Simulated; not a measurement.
Records of electronic-structure calculations.

```json
{"subject": "Stack of blue phosphorene under honeycomb GaN, shifted by a third of the diagonal in a perpendicular field", "lattice_ang": [[3.1705, 0.0, 0.0], [-1.5852, 2.7457, 0.0], [0.0, 0.0, 21.7785]], "atoms": [["P", 0.6667, 0.3333, 0.4133], ["P", 0.3333, 0.6667, 0.4706], ["N", 0.0, 0.0, 0.5867], ["Ga", 0.6667, 0.3333, 0.5793]], "method": "plane-wave DFT, RPBE-D3(BJ), built-in PAW (and 2 further levels or steps)", "program": "unnamed code", "settings_of_one_run": "cutoff 420 eV, 18×18×1 k-mesh, smearing width 0.05 eV, 2 layers", "cost": "11 runs, 8.7 min in all on 2 threads of Arm Neoverse N1, shared host (the runs of this entry)", "notes": "The program’s warnings: xc potential rough in thin density. Semilocal functionals give gaps that are too small, and excitons are not included. Spin-orbit coupling is left out. RPBE with D3(BJ) overbinds, and the relaxed cell is some per cent too small.", "results": {"gap_without_field": "1.39 eV", "ionisation_energy_upper_face": "5.36 eV", "electron_affinity_upper_face": "3.97 eV", "equivalent_conductor_thickness_atoms_held": "6.03 Å", "equivalent_conductor_thickness_atoms_relaxed": "6.47 Å"}}
```

[Logs are printed without paths, hosts, clocks, repeated set-up lines and the standing remarks that a program may print on its own settings, such as how far it seeks lower states.]

[Hosts, paths, dates, database ids (printed as entryN), source tags and the programs' standing remarks are cut or masked in the printed files.]

[Maps of the electrostatic potential energy from the program leave out the sawtooth potential of an applied field or a dipole correction, so their vacuum need not be flat; planar profiles and work functions include it.]
